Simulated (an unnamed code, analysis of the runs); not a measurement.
# Scatterers in a linear Ag chain, part 4 of 6

Aim: how strongly do single defects scatter electrons in this chain?

unnamed code; DFT PBE, plane waves, PAW; relaxation of a chain's period (the session's first sound run).

So far, conductance of the junction (G₀): step 5 (the open system, 13 atoms, spin none, defect F placed at …) 0.615.

## Step 8: The open system, 13 atoms, spin none, defect C set into the chain

This step: DFT PBE, plane waves, PAW; transmission of a junction in a chain (unnamed code).

The transmission is computed for this geometry in the same way.

input.yaml

```yaml
crystal:
  lattice:
    - [7.5, 0.0, 0.0]
    - [0.0, 7.5, 0.0]
    - [0.0, 0.0, 33.3392231622]
  atoms:
    - { symbol: Ag, position: [0.5, 0.5, 0.0] }
    - { symbol: Ag, position: [0.5, 0.5, 0.079578997] }
    - { symbol: Ag, position: [0.5, 0.5, 0.159157993] }
    - { symbol: Ag, position: [0.5, 0.5, 0.23873699] }
    - { symbol: Ag, position: [0.5, 0.5, 0.3193838786] }
    - { symbol: Ag, position: [0.5, 0.5, 0.4003536497] }
    - { symbol: Ag, position: [0.5, 0.5, 0.4809826916] }
    - { symbol: Ag, position: [0.5, 0.5, 0.5995932723] }
    - { symbol: Ag, position: [0.5, 0.5, 0.6802298344] }
    - { symbol: Ag, position: [0.5, 0.5, 0.76126301] }
    - { symbol: Ag, position: [0.5, 0.5, 0.840842007] }
    - { symbol: Ag, position: [0.5, 0.5, 0.920421003] }
    - { symbol: C, position: [0.5, 0.5, 0.5402876369] }
kpoints:
  mp_grid: { grid: [1, 1, 4] }
scf:
  occupations: { method: fermi_dirac, width: 0.05 }
hamiltonian:
  xc: pbe
output:
  transmission:
    e_range: [-2, 2]
    de: 0.035
    kmesh: [1, 1]
    reduced_basis: true
    leads: [[11, 0]]
  dos: { projected: true, e_range: [-4, 3] }
  write_potential: true
  write_density: true
  volumetric_format: npy
```

On the command line:

```bash
$ dft run input.yaml --threads 4 --pin off --max-ram 8192MiB --backend cpu --events-out ev --progress --plain --runs-dir out
```

Numbers of over 12 decimals in the logs are rounded to 6 here.

The log of the run:

```text
[...]
Crystal: 13 atoms, lattice volume = 1875.331 Å³
Basis set: ecut = 420 eV, 36679 PW (Γ)
Bands: 140, of which v1, the nominal top of the filled ones, is band 116 counted from 1 (115 counted from 0)
Symmetry: 8 space group operations
[...]
k-points: 3 of 4 (time reversal used)
[...]
SCF iter   1: F=—  HF=-91316.036179 eV  |F-HF|=—  |Δ(HF+E_count)|=         —  Δρ=4.11e-3  dr2=9.81e-1  ethr=1.77e-3  ⟨swp⟩=7.7  Hψ=1828  notcnv=0  defer=5
[...]
SCF iter  13: F=-91315.991216 eV  HF=-91315.991216 eV  |F-HF|=6.27e-9  |Δ(HF+E_count)|=   2.73e-8  Δρ=8.63e-7  dr2=5.46e-8  ethr=4.31e-11  ⟨swp⟩=13.3  Hψ=1727  notcnv=0
SCF 1 converged in 13 iterations: F = -91315.991216 eV  dr2 = 5.46e-8
[...]
transmission: 42 of 252 steps passed
transmission: 84 of 252 steps passed
[...]
transmission: 252 of 252 steps passed
[...]
SCF converged after 13 iterations
Free energy (F): -91315.991216 eV
[...]
Internal energy: -91315.827223 eV  (E = F + TS)
E sigma→0 (E₀):  -91315.909219 eV
Entropy (-TS):   -0.163993 eV (-12.615 meV/atom)
Fermi energy:    -2.616512 eV
[...]
--- Band table (eV) ---
  k-point 0: bands = [... 112 lower, -3.5147, -3.1714, -3.0723, -2.5633, -2.5633, -2.4911, -2.2798, -1.4082, ... 20 higher]
  k-point 1: bands = [... 112 lower, -3.4622, -3.2546, -2.9726, -2.6128, -2.5633, -2.5633, -2.1461, -1.5433, ... 20 higher]
  k-point 2: bands = [... 112 lower, -3.4006, -3.3313, -2.8647, -2.7368, -2.5633, -2.5633, -2.0186, -1.6804, ... 20 higher]
--- Transmission ---
  basis      : 497 plane waves across, 42 finite elements along
  points     : 1, standing for a mesh of 1 x 1
[...]
filled         : 2.6 meV under the level at which it is neutral
    channels       : 1.000000e0 a spin
[...]
junction   : crystal 0 to crystal 0, 0.63 to 31.31 Å
    transmission   : 6.710455e-1 a spin
[...]
conductance    : 9.2069e13 S/m² at 300 K (9.2031e13 on every other energy)
[...]
resistance     : 3.6017e-3 Ω µm² beyond half of each lead's own
```

Run time: 46 s. Hardware: 4 threads of Arm Neoverse V2, shared host; peak memory 3 GiB; 2.9 min of CPU time.

This step gave:

```
energy at zero smearing                                      : -91315.9092 eV
transmission at the energy nearest the Fermi level, one spin : 0.6710
step of the lead's Hamiltonian                               : 19.4 meV
conductance of the junction                                  : 0.6684 G₀
```

Transmission, one spin against energy, zero at the Fermi level:

```tsv
energy (eV)	transmission, one spin
-2.000	0.00615
-1.790	2.5e-4
-1.615	0
-1.405	0
-1.195	0
-0.985	0.587
-0.810	0.754
-0.600	0.725
-0.390	0.730
-0.215	0.725
-0.005	0.671
0.205	0.584
0.415	0.500
0.590	0.444
0.800	0.396
1.010	0.364
1.185	0.345
1.395	0.328
1.605	0.313
1.815	0.298
```

Open channels of the lead, one spin against energy, zero at the Fermi level:

energy (eV), open channels of the lead, one spin and a bar:
```
   -2.000       3.00 ##############################
   -1.895       1.00 ##########
   -1.790       1.00 ##########
   -1.685       0.00 
   -1.615       0.00 
   -1.510       0.00 
   -1.405       0.00 
   -1.300       0.00 
   -1.195       0.00 
   -1.090       1.00 ##########
   -0.985       1.00 ##########
   -0.915       1.00 ##########
   -0.810       1.00 ##########
   -0.705       1.00 ##########
   -0.600       1.00 ##########
   -0.495       1.00 ##########
   -0.390       1.00 ##########
   -0.285       1.00 ##########
   -0.215       1.00 ##########
   -0.110       1.00 ##########
   -0.005       1.00 ##########
    0.100       1.00 ##########
    0.205       1.00 ##########
    0.310       1.00 ##########
    0.415       1.00 ##########
    0.485       1.00 ##########
    0.590       1.00 ##########
    0.695       1.00 ##########
    0.800       1.00 ##########
    0.905       1.00 ##########
    1.010       1.00 ##########
    1.115       1.00 ##########
    1.185       1.00 ##########
    1.290       1.00 ##########
    1.395       1.00 ##########
    1.500       1.00 ##########
    1.605       1.00 ##########
    1.710       1.00 ##########
    1.815       1.00 ##########
    1.885       1.00 ##########
```

Projected DOS an atom over height of the atomic layer and energy from the Fermi level. Layers: Ag Ag Ag Ag Ag Ag Ag C Ag Ag Ag Ag Ag (hydrogen named only where alone); broadened by a Gaussian of 0.15 eV, since few k-points sample the long cell.

Ten even steps from '0' (0.0 states/eV) to '9' (13.3 states/eV), each cell a mean:
```
0000000000000
0000000000000
0000000000000
0000000000000
0000000100000
0000000500000
0000000300000
0000000000000
0000000000000
0000000000000
0000000000000
0000001010000
0000000000000
1121100000122
2223210001232
4434350005343
7777690009677
4444550005544
1121220002212
2222312011322
1121107070122
0000004040000
```
Columns: height of the atomic layer (Å) from 0 to 30.7 (not evenly spaced); rows upwards: energy from the Fermi level (eV) from -3.98 to 1.47.

The conductance is 0.668 G₀, with 1 channel a spin open in the lead. The lead's Hamiltonian steps by 19.4 meV, which the program lets pass, though it counts in the error estimate.

## Step 9: Landauer integrals, 13 atoms

This step: Landauer integrals over the computed T(E), interpolated linearly between its energies (analysis of the runs above).

This step gave:

```
conductance at 300 K, interpolated from T(E) : 0.6683 G₀
thermopower at 300 K                         : 3.966 μV/K
Lorenz number over L0                        : 0.9949
```

T(E) held rigid; rough near sharp steps of T(E). The conductance at 300 K by shift of the leads' level:

```tsv
shift of the leads' level (eV)	conductance at 300 K (G₀)
-1.20	0.00562
-1.05	0.344
-0.95	0.634
-0.80	0.748
-0.65	0.732
-0.50	0.725
-0.40	0.729
-0.25	0.727
-0.10	0.700
0.00	0.668
0.15	0.608
0.30	0.545
0.45	0.488
0.55	0.456
0.70	0.417
0.85	0.388
0.95	0.373
1.10	0.354
1.25	0.340
1.40	0.328
1.50	0.320
1.65	0.310
```

T(E) held rigid; rough near sharp steps of T(E). The thermopower at 300 K by shift of the leads' level:

shift of the leads' level (eV), thermopower at 300 K (μV/K) and a bar from the least value:
```
    -1.20       -436 
    -1.05        -81 ########################
    -0.95        -21 ############################
    -0.80         -1 ##############################
    -0.65          1 ##############################
    -0.50          0 ##############################
    -0.40          0 ##############################
    -0.25          1 ##############################
    -0.10          3 ##############################
     0.00          4 ##############################
     0.15          5 ##############################
     0.30          5 ##############################
     0.45          5 ##############################
     0.55          5 ##############################
     0.70          4 ##############################
     0.85          3 ##############################
     0.95          3 ##############################
     1.10          2 ##############################
     1.25          2 ##############################
     1.40          2 ##############################
     1.50          2 ##############################
     1.65          2 ##############################
```

The two levels move by half the bias each and T(E) is held rigid. Current from the zero-bias T(E) against bias:

```tsv
bias (V)	current from the zero-bias T(E) (μA)
0.000	0
0.100	5.18
0.200	10.3
0.300	15.5
0.400	20.6
0.500	25.6
0.600	30.6
0.700	35.5
0.800	40.3
0.900	45.0
1.000	49.7
1.100	54.3
1.200	58.9
1.300	63.4
1.400	67.9
1.500	72.4
1.600	76.8
1.700	81.2
1.800	85.5
1.900	89.5
2.000	93.2
```

The thermopower is 3.97 μV/K. The Lorenz ratio is 0.99, where the Wiedemann-Franz law gives 1. Moving the level by up to 0.1 eV either way gives 2.8 to 4.8 μV/K.

## Step 10: Relaxation of the scattering region, 12 atoms, spin collinear, defect one Ag replaced by Co

This step: DFT PBE, plane waves, PAW; relaxation of a junction in a chain, ends held (unnamed code).

System of this step: linear Ag chain, one Ag replaced by Co. The cell holds 12 atoms: 11 Ag and 1 Co. Cell: a = 7.500 Å, b = 7.500 Å, c = 31.495 Å, α = 90.0°, β = 90.0°, γ = 90.0°. Regions: held atoms, 7 atoms (7 Ag); free atoms, 5 atoms (4 Ag and 1 Co). Vacuum lies along a and b. The structure's axis is c.

5 atoms at the defect are free to relax, while 7 stay where the perfect chain has them, so that the ends still repeat as a lead.

input.yaml

```yaml
crystal:
  lattice:
    - [7.5, 0.0, 0.0]
    - [0.0, 7.5, 0.0]
    - [0.0, 0.0, 31.4952231622]
  atoms:
    - { symbol: Ag, position: [0.5, 0.5, 0.0] }
    - { symbol: Ag, position: [0.5, 0.5, 0.084238232] }
    - { symbol: Ag, position: [0.5, 0.5, 0.168476465] }
    - { symbol: Ag, position: [0.5, 0.5, 0.252714697] }
    - { symbol: Ag, position: [0.5, 0.5, 0.33695293] }
    - { symbol: Ag, position: [0.5, 0.5, 0.421191162] }
    - { symbol: Co, position: [0.5, 0.5, 0.5], spin: 2.0 }
    - { symbol: Ag, position: [0.5, 0.5, 0.578808838] }
    - { symbol: Ag, position: [0.5, 0.5, 0.66304707] }
    - { symbol: Ag, position: [0.5, 0.5, 0.747285303] }
    - { symbol: Ag, position: [0.5, 0.5, 0.831523535] }
    - { symbol: Ag, position: [0.5, 0.5, 0.915761768] }
magnetization:
  spin_polarized: true
kpoints:
  mp_grid: { grid: [1, 1, 2] }
scf:
  occupations: { method: fermi_dirac, width: 0.05 }
hamiltonian:
  xc: pbe
relax:
  constraints: [{ sites: [0, 1, 2, 3, 9, 10, 11] }]
  f_tol: 0.03
  max_steps: 40
```

The log of the run:

```text
[...]
Crystal: 12 atoms, lattice volume = 1771.606 Å³
Basis set: ecut = 420 eV, 34633 PW (Γ), exchange–correlation on 108×108×432 points (8 copies of the dense FFT grid, shifted against one another)
Bands: 137, of which v1, the nominal top of the filled ones, is band 113 counted from 1 (112 counted from 0)
Symmetry: 16 space group operations
[...]
k-points: 2
[...]
Starting moments: Σ|m| = 2 μB on 1 of 12 sites
[...]
SCF iter   1: F=—  HF=-88602.764251 eV  |F-HF|=—  |Δ(HF+E_count)|=         —  Δρ=1.14e-2 (↑1.14e-2 ↓5.71e-3)  dr2=4.72e0  dr2_m=2.37e-1  M=2.396 μB ∫|m|=2.414 μB  β_m=0.30  ethr=2.04e-3  ⟨swp⟩=2.0  Hψ=3004  notcnv=0
[...]
spin=Collinear: LDOS preconditioning applied to the charge; magnetization (m = ρ↑ − ρ↓) channel mixes plain (no charge-response kernel on spin).
SCF iter   2: F=—  HF=-88602.990834 eV  |F-HF|=—  |Δ(HF+E_count)|=         —  Δρ=7.39e-3 (↑7.39e-3 ↓4.79e-3)  dr2=1.27e0  dr2_m=3.11e-1  M=2.533 μB ∫|m|=2.576 μB  β_m=0.30  ethr=2.04e-3  ⟨swp⟩=2.0  Hψ=771  notcnv=0
[...]
SCF iter  12: F=-88604.016415 eV  HF=-88604.016417 eV  |F-HF|=2.70e-6  |Δ(HF+E_count)|=   7.94e-6  Δρ=1.40e-5 (↑6.44e-6 ↓1.40e-5)  dr2=3.92e-6  dr2_m=6.54e-7  M=2.513 μB ∫|m|=2.695 μB  ethr=4.13e-9  ⟨swp⟩=1.0  Hψ=1566  notcnv=0
SCF 1 converged in 12 iterations: F = -88604.016415 eV  dr2 = 3.92e-6
[...]
relax step   1: F+E_penalty+E_count = -88604.01641478 eV  Δ(F+E_penalty+E_count) = +0.000e0 eV  max|allowed force component| = 5.772e-2 eV/Å  Δτ_max = 0.0000 Å  (12 SCF iters, dr2 threshold 2.25e-5 eV, accepted)
[...]
Starting moments: Σ|m| = 2 μB on 1 of 12 sites; this step starts from the density that it was given
[...]
SCF iter  11: F=-88604.017471 eV  HF=-88604.017471 eV  |F-HF|=5.07e-8  |Δ(HF+E_count)|=   3.89e-9  Δρ=1.46e-6 (↑1.01e-7 ↓1.46e-6)  dr2=5.52e-8  dr2_m=8.00e-9  M=2.512 μB ∫|m|=2.696 μB  ethr=2.33e-12  ⟨swp⟩=1.0  Hψ=1375  notcnv=0
SCF 2 converged in 11 iterations: F = -88604.017471 eV  dr2 = 5.52e-8
relax step   2: F+E_penalty+E_count = -88604.01747114 eV  Δ(F+E_penalty+E_count) = -1.056e-3 eV  max|allowed force component| = 1.555e-2 eV/Å  Δτ_max = 0.0102 Å  (11 SCF iters, accepted)
SCF converged after 11 iterations
Magnetization: 2.5119 μB (114.2559 up, 111.7441 down)
Absolute magnetization: 2.6991 μB (∫|ρ↑−ρ↓|, with the PAW one-centre terms)
[...]
Per-site moments (μB) at R_I (Å): [(0.00405718, 1.094405), (-0.00175014, 1.094405), (0.00433842, 1.094405), (-0.00229685, 1.090197), (0.00704294, 1.090197), (0.019343, 1.027724), (2.226028, 1.027724), (0.019343, 1.027724), (0.00704294, 1.090197), (-0.00229685, 1.090197), (0.00433842, 1.094405), (-0.00175014, 1.094405)]
Free energy (F): -88604.017471 eV
[...]
Internal energy: -88603.901873 eV  (E = F + TS)
E sigma→0 (E₀):  -88603.959672 eV
Entropy (-TS):   -0.115598 eV (-9.633 meV/atom)
Fermi energy:    -2.619399 eV
[...]
--- Forces (eV/Å), atoms counted from 1 ---
  atom   1  Ag    -0.00000000     0.00000000     0.00000000
  atom   2  Ag    -0.00000000     0.00000000     0.00028736
  atom   3  Ag    -0.00000000     0.00000000    -0.00222285
  atom   4  Ag    -0.00000000     0.00000000    -0.03885280
  atom   5  Ag     0.00000000     0.00000000     0.00447544
  atom   6  Ag     0.00000000     0.00000000    -0.01555202
  atom   7  Co    -0.00000000     0.00000000     0.00000000
  atom   8  Ag     0.00000000     0.00000000     0.01555202
  atom   9  Ag     0.00000000     0.00000000    -0.00447544
  atom  10  Ag     0.00000000     0.00000000     0.03885280
  atom  11  Ag    -0.00000000     0.00000000     0.00222285
  atom  12  Ag    -0.00000000    -0.00000000    -0.00028736
  max |Σ_I F_I| component: 2.17e-19 eV/Å
--- Relaxed structure (2 steps of the walk, 2 accepted, 0 SCFs on fresh bases) ---
  F+E_penalty+E_count = -88604.01747114 eV   max|allowed force component| = 1.555e-2 eV/Å
  atoms:
    - { symbol: Ag, position: [0.5, 0.5, 0.0] }
    - { symbol: Ag, position: [0.5, 0.5, 0.084238232] }
    - { symbol: Ag, position: [0.5, 0.5, 0.168476465] }
    - { symbol: Ag, position: [0.5, 0.5, 0.252714697] }
    - { symbol: Ag, position: [0.5, 0.5, 0.336629] }
    - { symbol: Ag, position: [0.5, 0.5, 0.420894] }
    - { symbol: Co, position: [0.5, 0.5, 0.5] }
    - { symbol: Ag, position: [0.5, 0.5, 0.579106] }
    - { symbol: Ag, position: [0.5, 0.5, 0.663371] }
    - { symbol: Ag, position: [0.5, 0.5, 0.747285303] }
    - { symbol: Ag, position: [0.5, 0.5, 0.831524] }
    - { symbol: Ag, position: [0.5, 0.5, 0.915761768] }
```

Elapsed: 40 s, on 4 threads; peak memory 3.7 GiB; 2.5 min of CPU time.

The steps of the relaxation:

```tsv
step	energy less that of the first step (eV)	largest force component (eV/Å)
1	0.0000	0.0577
2	-0.0011	0.0156
```

Forces are held to the 16 operations that the run works with; a distortion that breaks them can't arise in this run.

The atoms that moved most (Å):

```tsv
atom	dx	dy	dz	length
Ag9	0.000	0.000	0.010	0.010
Ag5	0.000	0.000	-0.010	0.010
Ag8	0.000	0.000	0.009	0.009
Ag6	0.000	0.000	-0.009	0.009
```

Final coordinates:

```cif
data_structure
_symmetry_space_group_name_H-M 'P 1'
_symmetry_Int_Tables_number 1
_cell_length_a 7.5000
_cell_length_b 7.5000
_cell_length_c 31.4952
_cell_angle_alpha 90.000
_cell_angle_beta 90.000
_cell_angle_gamma 90.000
_cell_volume 1771.61
loop_
_atom_site_label
_atom_site_type_symbol
_atom_site_fract_x
_atom_site_fract_y
_atom_site_fract_z
_atom_site_occupancy
Ag1 Ag 0.50000 0.50000 0.00000 1
Ag2 Ag 0.50000 0.50000 0.08424 1
Ag3 Ag 0.50000 0.50000 0.16848 1
Ag4 Ag 0.50000 0.50000 0.25271 1
Ag5 Ag 0.50000 0.50000 0.33663 1
Ag6 Ag 0.50000 0.50000 0.42089 1
Co7 Co 0.50000 0.50000 0.50000 1
Ag8 Ag 0.50000 0.50000 0.57911 1
Ag9 Ag 0.50000 0.50000 0.66337 1
Ag10 Ag 0.50000 0.50000 0.74729 1
Ag11 Ag 0.50000 0.50000 0.83152 1
Ag12 Ag 0.50000 0.50000 0.91576 1
```

This step gave:

| Item | Value |
| --- | --- |
| energy at zero smearing | -88603.9597 eV |
| total moment | 2.512 μB |
| absolute moment | 2.699 μB |

Site moment by atom:

```tsv
atom	site moment (μB)
Ag1	0.00
Ag2	0.00
Ag3	0.00
Ag4	0.00
Ag5	0.01
Ag6	0.02
Co7	2.23
Ag8	0.02
Ag9	0.01
Ag10	0.00
Ag11	0.00
Ag12	0.00
```

The largest force component on a free atom ends at 0.016 eV/Å, under the limit of 0.03. Co ends nearest to Ag at 2.49 Å and Ag at 2.49 Å; its sphere holds +2.23 μB.

(Part 4 of 6 ends here.)

[Logs are printed without paths, hosts, clocks, repeated set-up lines and the standing remarks that a program may print on its own settings, such as how far it seeks lower states.]

[Hosts, paths, dates, database ids (printed as entryN), source tags and the programs' standing remarks are cut or masked in the printed files.]
